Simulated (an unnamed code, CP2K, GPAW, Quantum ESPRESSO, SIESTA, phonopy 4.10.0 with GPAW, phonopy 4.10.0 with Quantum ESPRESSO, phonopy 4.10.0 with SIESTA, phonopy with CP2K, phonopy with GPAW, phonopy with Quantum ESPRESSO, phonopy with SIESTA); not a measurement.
# VSi3 (Pm-3m): zone-centre modes from displaced atoms

Wanted: relaxed cell and Γ modes of VSi3 (Pm-3m), from more than one program.

Main program and level: Quantum ESPRESSO 7.5; DFT PBE, scalar-relativistic, plane waves, JTH PAW pseudopotentials (first level).

Most raw output is cut from this account.

The structure was built from a prototype and need not be the compound's stable phase.

### Step 1. Set-up

The structure is cubic, space group Pm-3m (No. 221). Conventional cell: a = 3.834 Å, b = 3.834 Å, c = 3.834 Å, α = 90.00°, β = 90.00°, γ = 90.00°. Nearest to V lie 12 Si at 2.71 Å. Si has 4 V at 2.71 Å and 8 Si at 2.71 Å nearest. Farther neighbours are not listed.

### Step 2. A probe with smearing

A cheap run with smearing and empty bands tells whether the crystal has a gap, which sets the smearing width and the k meshes later on.

This step: DFT PBE, scalar-relativistic, plane waves, PAW; PAW set soft_1 (unnamed code).

Input file input.yaml:

```yaml
crystal:
  lattice:
    - [3.83386172, 0.0, 0.0]
    - [0.0, 3.83386172, 0.0]
    - [0.0, 0.0, 3.83386172]
  atoms:
    - { symbol: V, position: [0.0, 0.0, 0.0] }
    - { symbol: Si, position: [0.0, 0.5, 0.5] }
    - { symbol: Si, position: [0.5, 0.0, 0.5] }
    - { symbol: Si, position: [0.5, 0.5, 0.0] }
kpoints:
  mp_grid: { grid: [6, 6, 6] }
hamiltonian:
  xc: pbe
  pseudopotentials: { kind: paw, paw: { folder: soft_1 } }
scf:
  occupations: { method: gaussian, width: 0.1 }
output:
  forces: true
  stress: true
  eigenvalues: true
```

Command:

```bash
$ dft run input.yaml --threads 4 --pin off --max-ram 9216MiB --backend cpu --events-out ev --progress --plain --runs-dir out
```

Run time: 0.42 s. Hardware: 4 threads of Arm Neoverse V2, shared host; peak memory 0.31 GiB.

Numbers from this step:

```
pressure          : -6.236 GPa
volume per atom   : 14.09 Å³
gap on the k-mesh : 0 eV
```

No gap opens on this mesh, so smearing is kept; the start stands at -6.2 GPa.

### Step 3. Relaxing the cell, Quantum ESPRESSO PBE

A level has its own equilibrium cell, which is sought here; levels that aren't relaxed below take the first one's cell. Plane waves with JTH PAW potentials: the basis doesn't move with the atoms and converges with the cutoff.

This step: DFT PBE, scalar-relativistic, plane waves, JTH PAW pseudopotentials (Quantum ESPRESSO 7.5).

Input file relax.py:

```python
import os
import numpy as np
from ase.io import read, write
from ase.calculators.espresso import Espresso, EspressoProfile
from ase.constraints import FixSymmetry
from ase.optimize import BFGS
from ase.filters import FrechetCellFilter

def calculator(label):
    return Espresso(profile=EspressoProfile(command='mpirun -n 4 pw.x -nk 4', pseudo_dir=os.path.abspath('pseudo')), directory=label,
                    pseudopotentials={'V': 'V.upf', 'Si': 'Si.upf'}, kpts=(12, 12, 12),
                    input_data=dict(ecutwfc=54.0, ecutrho=270.0, occupations='smearing', smearing='fd', degauss=0.00735, conv_thr=1e-10,
                                    mixing_beta=0.7, electron_maxstep=200, tprnfor=True, tstress=True, disk_io='none'))

atoms = read('POSCAR')
atoms.set_constraint(FixSymmetry(atoms, symprec=1e-3))
atoms.calc = calculator('relax')
opt = BFGS(FrechetCellFilter(atoms), trajectory='relax.traj')
if not opt.run(fmax=0.002, steps=80):
    raise RuntimeError('relaxation not converged')
print('cell', atoms.cell.cellpar().round(4), 'volume per atom', round(atoms.get_volume() / len(atoms), 4))
```

Input file POSCAR:

```
V  Si
 1.0000000000000000
     3.8338617199999998    0.0000000000000000    0.0000000000000000
     0.0000000000000000    3.8338617199999998    0.0000000000000000
     0.0000000000000000    0.0000000000000000    3.8338617199999998
 V   Si 
   1   3
Direct
  0.0000000000000000  0.0000000000000000  0.0000000000000000
  0.0000000000000000  0.5000000000000000  0.5000000000000000
  0.5000000000000000  0.0000000000000000  0.5000000000000000
  0.5000000000000000  0.5000000000000000  0.0000000000000000
```

Command:

```bash
$ python relax.py
```

Relaxation path:

```
step  energy less that of the first step (eV)  volume (Å³)
   1                                   0.0000        56.35
   2                                  -0.0116        56.03
   3                                  -0.0592        53.11
   4                                  -0.0596        53.35
   5                                  -0.0596        53.33
```

```
conventional cell, symmetrised  before  after  change
                         a (Å)   3.834  3.764  -1.8 %
                         b (Å)   3.834  3.764  -1.8 %
                         c (Å)   3.834  3.764  -1.8 %
              volume (Å³/atom)   14.09  13.33  -5.4 %
```

Final coordinates:

```
V Si
1.0
     3.76409    0.00000    0.00000
     0.00000    3.76409    0.00000
     0.00000    0.00000    3.76409
V Si
1 3
Cartesian
  0.0000 0.0000 0.0000
  0.0000 1.8820 1.8820
  1.8820 0.0000 1.8820
  1.8820 1.8820 0.0000
```

Worked out from the results:

```yaml
volume_per_atom: 13.33 Å³
```

The cutoff is raised for this step, since the stress converges more slowly than the forces and a low one would shrink the cell.

### Step 4. Forces on displaced atoms, Quantum ESPRESSO PBE (own cell)

At the zone centre all cells move alike, so single atoms of the unit cell are moved, by 0.01 Å along the few directions that symmetry leaves unlike.

Input file forces.py:

```python
import os
import numpy as np
from ase.io import read, write
from ase.calculators.espresso import Espresso, EspressoProfile
from glob import glob

def calculator(label):
    return Espresso(profile=EspressoProfile(command='mpirun -n 4 pw.x -nk 4', pseudo_dir=os.path.abspath('pseudo')), directory=label,
                    pseudopotentials={'V': 'V.upf', 'Si': 'Si.upf'}, kpts=(12, 12, 12),
                    input_data=dict(ecutwfc=40.0, ecutrho=200.0, occupations='smearing', smearing='fd', degauss=0.00735, conv_thr=1e-10,
                                    mixing_beta=0.7, electron_maxstep=200, tprnfor=True, tstress=False, disk_io='none'))

forces = []
for name in sorted(glob('POSCAR-*')):
    atoms = read(name, format='vasp')
    atoms.calc = calculator(name.replace('POSCAR', 'disp'))
    forces.append(atoms.get_forces())
    print(name, 'energy', round(atoms.get_potential_energy(), 6), 'eV  largest force', round(float(abs(forces[-1]).max()), 5), 'eV/A', flush=True)
np.save('forces.npy', np.array(forces))
```

Input file POSCAR:

```
V  Si
 1.0000000000000000
     3.7640878999999985    0.0000000000000000    0.0000000000000000
     0.0000000000000000    3.7640878999999985    0.0000000000000000
     0.0000000000000000    0.0000000000000000    3.7640878999999985
 V   Si 
   1   3
Direct
  0.0000000000000000  0.0000000000000000  0.0000000000000000
  0.0000000000000000  0.5000000000000000  0.5000000000000000
  0.5000000000000000  0.0000000000000000  0.5000000000000000
  0.5000000000000000  0.5000000000000000  0.0000000000000000
```

Input file displace.py:

```python
import phonopy
from phonopy.interface.calculator import read_crystal_structure, write_supercells_with_displacements

cell, info = read_crystal_structure('POSCAR', interface_mode='vasp')
ph = phonopy.Phonopy(cell, supercell_matrix=[1, 1, 1], primitive_matrix='P')
ph.generate_displacements(distance=0.01)
write_supercells_with_displacements('vasp', ph.supercell, ph.supercells_with_displacements)
ph.save('phonopy_disp.yaml')
print(len(ph.supercells_with_displacements), 'displaced supercells of', len(ph.supercell), 'atoms')
```

Command:

```bash
$ python displace.py
$ python forces.py
```

The largest force components lie between 0.023 and 0.032 eV/Å. The forces are taken at 40 Ry, well under the cutoff of the relaxation, so they carry a larger basis error.

### Step 5. From forces to phonons, Quantum ESPRESSO PBE (own cell)

Forces over shifts give the constants, symmetry fills in the rest, and the drift of the forces is removed so that the acoustic modes vanish at Γ.

Input file phonons.py:

```python
import numpy as np
import phonopy

ph = phonopy.load('phonopy_disp.yaml', produce_fc=False, is_nac=False)
f = np.load('forces.npy')
ph.forces = f - f.mean(axis=1, keepdims=True)
ph.produce_force_constants()
ph.symmetrize_force_constants()
ph.run_qpoints([[0, 0, 0]])
print('THz', np.round(ph.qpoints.frequencies[0], 3))
ph.set_irreps([0, 0, 0], degeneracy_tolerance=0.05)
ph.show_irreps()
```

Command:

```bash
$ python phonons.py
```

Worked out from the results:

* highest optical zone-centre mode (no LO-TO term): 276.6 cm⁻¹
* lowest optical zone-centre mode: -36.71 cm⁻¹

No LO-TO term; unit eigenvectors of the mass-weighted matrix. The modes at Γ (shares of kinetic energy by element, %) (negative means imaginary):

```
mode  frequency (cm⁻¹)  symmetry  V %  Si %
   1             -36.7       T1u   49    51
   2             -36.7       T1u   49    51
   3             -36.7       T1u   49    51
   4               0.0       T1u   38    62
   5               0.0       T1u   38    62
   6               0.0       T1u   38    62
   7             213.3       T2u    0   100
   8             213.3       T2u    0   100
   9             213.3       T2u    0   100
  10             276.6       T1u   13    87
  11             276.6       T1u   13    87
  12             276.6       T1u   13    87
```

Displacements in mode 2 (-36.7 cm⁻¹), the largest set to 1:
```
V1   0.75  0.59  0.60
Si2 -1.00 -0.14 -0.14
Si3 -0.18 -0.79 -0.14
Si4 -0.18 -0.14 -0.80
```

Displacements in mode 9 (213.3 cm⁻¹), the largest set to 1:
```
V1   0.00  0.00  0.00
Si2  0.00  0.16  0.24
Si3 -1.00  0.00 -0.24
Si4  1.00 -0.16  0.00
```

The lowest optical mode at Γ is imaginary, 37i cm⁻¹.

### Step 6. Relaxing the cell, GPAW PBE

A level has its own equilibrium cell, which is sought here; levels that aren't relaxed below take the first one's cell. Plane waves don't move with the atoms and converge with the cutoff; the PAW setups add fixed atomic parts.

This step: DFT PBE, scalar-relativistic, plane waves, GPAW PAW setups (GPAW 26.7.0).

Input file relax.py:

```python
import os
import numpy as np
from ase.io import read, write
from gpaw import GPAW, PW, FermiDirac
from ase.constraints import FixSymmetry
from ase.optimize import BFGS
from ase.filters import FrechetCellFilter

def calculator(label):
    return GPAW(mode=PW(650), xc='PBE', kpts={'size': (12, 12, 12), 'gamma': True}, occupations=FermiDirac(0.1),
                convergence={'forces': 1e-4, 'density': 1e-7}, maxiter=200, txt=label + '.txt')

atoms = read('POSCAR')
atoms.set_constraint(FixSymmetry(atoms, symprec=1e-3))
atoms.calc = calculator('relax')
opt = BFGS(FrechetCellFilter(atoms), trajectory='relax.traj')
if not opt.run(fmax=0.002, steps=80):
    raise RuntimeError('relaxation not converged')
print('cell', atoms.cell.cellpar().round(4), 'volume per atom', round(atoms.get_volume() / len(atoms), 4))
```

POSCAR is that of step 4.

Command:

```bash
$ mpirun -n 4 gpaw python relax.py
```

Step by step:

```
step  energy less that of the first step (eV)  volume (Å³)
   1                                   0.0000        53.33
   2                                  -0.0001        53.35
   3                                  -0.0003        53.54
```

```
conventional cell, symmetrised  before  after  change
                         a (Å)   3.764  3.769  +0.1 %
                         b (Å)   3.764  3.769  +0.1 %
                         c (Å)   3.764  3.769  +0.1 %
              volume (Å³/atom)   13.33  13.39  +0.4 %
```

Final coordinates:

```cif
data_structure
_symmetry_space_group_name_H-M 'P 1'
_symmetry_Int_Tables_number 1
_cell_length_a 3.7690
_cell_length_b 3.7690
_cell_length_c 3.7690
_cell_angle_alpha 90.000
_cell_angle_beta 90.000
_cell_angle_gamma 90.000
_cell_volume 53.54
loop_
_atom_site_label
_atom_site_type_symbol
_atom_site_fract_x
_atom_site_fract_y
_atom_site_fract_z
_atom_site_occupancy
V1 V 0.00000 0.00000 0.00000 1
Si2 Si 0.00000 0.50000 0.50000 1
Si3 Si 0.50000 0.00000 0.50000 1
Si4 Si 0.50000 0.50000 0.00000 1
```

Worked out from the results:

| Property | Result |
| --- | --- |
| volume per atom | 13.39 Å³ |

Its volume is 0.4 % above that of the first level. The cutoff is raised for this step, since the stress converges more slowly than the forces and a low one would shrink the cell.

### Step 7. Forces on displaced atoms, GPAW PBE (own cell)

Input file forces.py:

```python
import os
import numpy as np
from ase.io import read, write
from gpaw import GPAW, PW, FermiDirac
from glob import glob
from ase.parallel import parprint, world

def calculator(label):
    return GPAW(mode=PW(600), xc='PBE', kpts={'size': (12, 12, 12), 'gamma': True}, occupations=FermiDirac(0.1),
                convergence={'forces': 1e-4, 'density': 1e-7}, maxiter=200, txt=label + '.txt')

forces = []
for name in sorted(glob('POSCAR-*')):
    atoms = read(name, format='vasp')
    atoms.calc = calculator(name.replace('POSCAR', 'disp'))
    forces.append(atoms.get_forces())
    parprint(name, 'energy', round(atoms.get_potential_energy(), 6), 'eV  largest force', round(float(abs(forces[-1]).max()), 5), 'eV/A', flush=True)
if world.rank == 0:
    np.save('forces.npy', np.array(forces))
```

Input file POSCAR:

```
V  Si
 1.0000000000000000
     3.7690382999999996    0.0000000000000000    0.0000000000000000
     0.0000000000000000    3.7690382999999996    0.0000000000000000
     0.0000000000000000    0.0000000000000000    3.7690382999999996
 V   Si 
   1   3
Direct
  0.0000000000000000  0.0000000000000000  0.0000000000000000
  0.0000000000000000  0.5000000000000000  0.5000000000000000
  0.5000000000000000  0.0000000000000000  0.5000000000000000
  0.5000000000000000  0.5000000000000000  0.0000000000000000
```

displace.py is that of step 4.

Command:

```bash
$ python displace.py
$ mpirun -n 4 gpaw python forces.py
```

Numbers from this step:

* net force left over, by displaced cell: 0, 0 eV/Å

The largest force components lie between 0.023 and 0.032 eV/Å.

### Step 8. Force constants by phonopy, GPAW PBE (own cell)

phonons.py is that of step 5.

Command:

```bash
$ python phonons.py
```

Worked out from the results:

- lowest optical zone-centre mode: -39.49 cm⁻¹

No LO-TO term; unit eigenvectors of the mass-weighted matrix. Modes at Γ, with each element's share of the kinetic energy (negative means imaginary):

```
mode  frequency (cm⁻¹)  symmetry  V %  Si %
   1             -39.5       T1u   49    51
   2             -39.5       T1u   49    51
   3             -39.5       T1u   49    51
   4               0.0       T1u   38    62
   5               0.0       T1u   38    62
   6               0.0       T1u   38    62
   7             210.2       T2u    0   100
   8             210.2       T2u    0   100
   9             210.2       T2u    0   100
  10             276.6       T1u   14    86
  11             276.6       T1u   14    86
  12             276.6       T1u   14    86
```

The highest optical mode goes from 276.6 cm⁻¹ in the first level to 276.6 cm⁻¹, in a cell 0.4 % larger.

### Step 9. The two compared: Quantum ESPRESSO PBE JTH PAW 40 (own cell) and GPAW PBE 600 (own cell)

Both runs label their modes, so like is set beside like.

Numbers from this step:

| Property | Result |
| --- | --- |
| root-mean-square difference | 2.41 cm⁻¹ |
| largest difference | 3.11 cm⁻¹ |

Optical modes, paired by symmetry label. Frequencies side by side, by row:

```
q (reciprocal lattice)  mode  Quantum ESPRESSO PBE JTH PAW 40 (own cell) (cm⁻¹)  GPAW PBE 600 (own cell) (cm⁻¹)
                 0 0 0     1                                             -36.71                          -39.49
                 0 0 0     2                                             -36.71                          -39.49
                 0 0 0     3                                             -36.71                          -39.49
                 0 0 0     7                                              213.3                           210.2
                 0 0 0     8                                              213.3                           210.2
                 0 0 0     9                                              213.3                           210.2
                 0 0 0    10                                              276.6                           276.6
                 0 0 0    11                                              276.6                           276.6
                 0 0 0    12                                              276.6                           276.6
```

The largest difference on the solved modes is 3.1 cm⁻¹, 1.1 % of the first level's highest frequency, on a mode that goes from 213 to 210 cm⁻¹.

### Step 10. Displaced cells, SIESTA PBE DZP

Strictly confined atomic orbitals (DZP) keep the basis small; forces then carry an error of the basis and a ripple from the real-space grid.

This step: DFT PBE, numerical atomic orbitals (DZP), PseudoDojo norm-conserving pseudopotentials converted to PSML (SIESTA 5.4.2).

Input file forces.py:

```python
import os
import numpy as np
from ase.io import read, write
from ase.units import Rydberg
from ase.calculators.siesta import Siesta
from ase.calculators.siesta.parameters import Species
from glob import glob

def calculator(label):
    return Siesta(label='siesta', directory=label, command='mpirun -n 4 siesta < PREFIX.fdf > PREFIX.out', xc='PBE', basis_set='DZP',
                  energy_shift=0.005 * Rydberg, mesh_cutoff=800 * Rydberg, spin='non-polarized', pseudo_path=os.path.abspath('pseudo'), symlink_pseudos=True,
                  species=[Species(symbol=e, basis_set='DZP', pseudopotential=e + '.psml') for e in ['V', 'Si']],
                  fdf_arguments={'kgrid.MonkhorstPack': ['12 0 0 0.0', '0 12 0 0.0', '0 0 12 0.0'], 'SCF.DM.Tolerance': 1e-6, 'MaxSCFIterations': 200, 'SCF.MustConverge': True,
                                 'ElectronicTemperature': '0.1 eV', 'SCF.Mixer.Weight': 0.2, 'SCF.Mixer.History': 8, 'Diag.ParallelOverK': True,
                                 'Grid.CellSampling': ['0.5 0.5 0.0', '0.5 0.0 0.5', '0.0 0.5 0.5']})

forces = []
for name in sorted(glob('POSCAR-*')):
    atoms = read(name, format='vasp')
    atoms.calc = calculator(name.replace('POSCAR', 'disp'))
    forces.append(atoms.get_forces())
    print(name, 'energy', round(atoms.get_potential_energy(), 6), 'eV  largest force', round(float(abs(forces[-1]).max()), 5), 'eV/A', flush=True)
np.save('forces.npy', np.array(forces))
```

Input file POSCAR:

```
V  Si
 1.0000000000000000
     3.7640878999999985    0.0000000000000000    0.0000000000000000
     0.0000000000000000    3.7640878999999985    0.0000000000000000
     0.0000000000000000    0.0000000000000000    3.7640878999999985
 V   Si 
   1   3
Direct
  0.0000000000000000  0.0000000000000000  0.0000000000000000
  0.0000000000000000  0.5000000000000000  0.5000000000000000
  0.5000000000000000  0.0000000000000000  0.5000000000000000
  0.5000000000000000  0.5000000000000000  0.0000000000000000
```

displace.py is that of step 7.

Command:

```bash
$ python displace.py
$ python forces.py
```

Worked out from the results:

* net force left over, by displaced cell: 2.00e-4, 1.50e-4 eV/Å

The largest force components lie between 0.025 and 0.031 eV/Å.

### Step 11. From forces to phonons, SIESTA PBE DZP

phonons.py is that of step 8.

Command:

```bash
$ python phonons.py
```

Worked out from the results:

* highest optical zone-centre mode (no LO-TO term): 276.5 cm⁻¹
* lowest optical zone-centre mode: -59.06 cm⁻¹

No LO-TO term; unit eigenvectors of the mass-weighted matrix. Modes at Γ, with each element's share of the kinetic energy (negative means imaginary):

```
mode  frequency (cm⁻¹)  symmetry  V %  Si %
   1             -59.1       T1u   47    53
   2             -59.1       T1u   47    53
   3             -59.1       T1u   47    53
   4               0.0       T1u   38    62
   5               0.0       T1u   38    62
   6               0.0       T1u   38    62
   7             203.9       T2u    0   100
   8             203.9       T2u    0   100
   9             203.9       T2u    0   100
  10             276.5       T1u   15    85
  11             276.5       T1u   15    85
  12             276.5       T1u   15    85
```

Displacements in mode 1 (-59.1 cm⁻¹), the largest set to 1:
```
V1  -0.72  0.15 -0.07
Si2  1.00 -0.03  0.02
Si3  0.15 -0.20  0.02
Si4  0.15 -0.03  0.10
```

Displacements in mode 7 (203.9 cm⁻¹), the largest set to 1:
```
V1   0.00  0.00  0.00
Si2  0.00  0.34  1.00
Si3  0.05  0.00 -1.00
Si4 -0.05 -0.34  0.00
```

The highest optical mode goes from 276.6 cm⁻¹ in the first level to 276.5 cm⁻¹ in the same cell.

### Step 12. The two compared: Quantum ESPRESSO PBE JTH PAW 40 (own cell) and SIESTA PBE DZP

Numbers from this step:

```
root-mean-square difference : 14 cm⁻¹
largest difference          : 22.35 cm⁻¹
```

Optical modes, paired by symmetry label. Frequencies side by side, by row:

```
q (reciprocal lattice)  mode  Quantum ESPRESSO PBE JTH PAW 40 (own cell) (cm⁻¹)  SIESTA PBE DZP (cm⁻¹)
                 0 0 0     1                                             -36.71                 -59.06
                 0 0 0     2                                             -36.71                 -59.06
                 0 0 0     3                                             -36.71                 -59.06
                 0 0 0     7                                              213.3                  203.9
                 0 0 0     8                                              213.3                  203.9
                 0 0 0     9                                              213.3                  203.9
                 0 0 0    10                                              276.6                  276.5
                 0 0 0    11                                              276.6                  276.5
                 0 0 0    12                                              276.6                  276.5
```

The largest difference on the solved modes is 22.4 cm⁻¹, 8.1 % of the first level's highest frequency, on a mode that goes from 37i to 59i cm⁻¹.

(Continued in part 2 of 2.)

[Host names and launcher messages were left out of these logs when they were recorded.]

[Logs are printed without paths, hosts, clocks, repeated set-up lines and the standing remarks that a program may print on its own settings, such as how far it seeks lower states.]

[Hosts, paths, dates, database ids (printed as entryN), source tags and the programs' standing remarks are cut or masked in the printed files.]
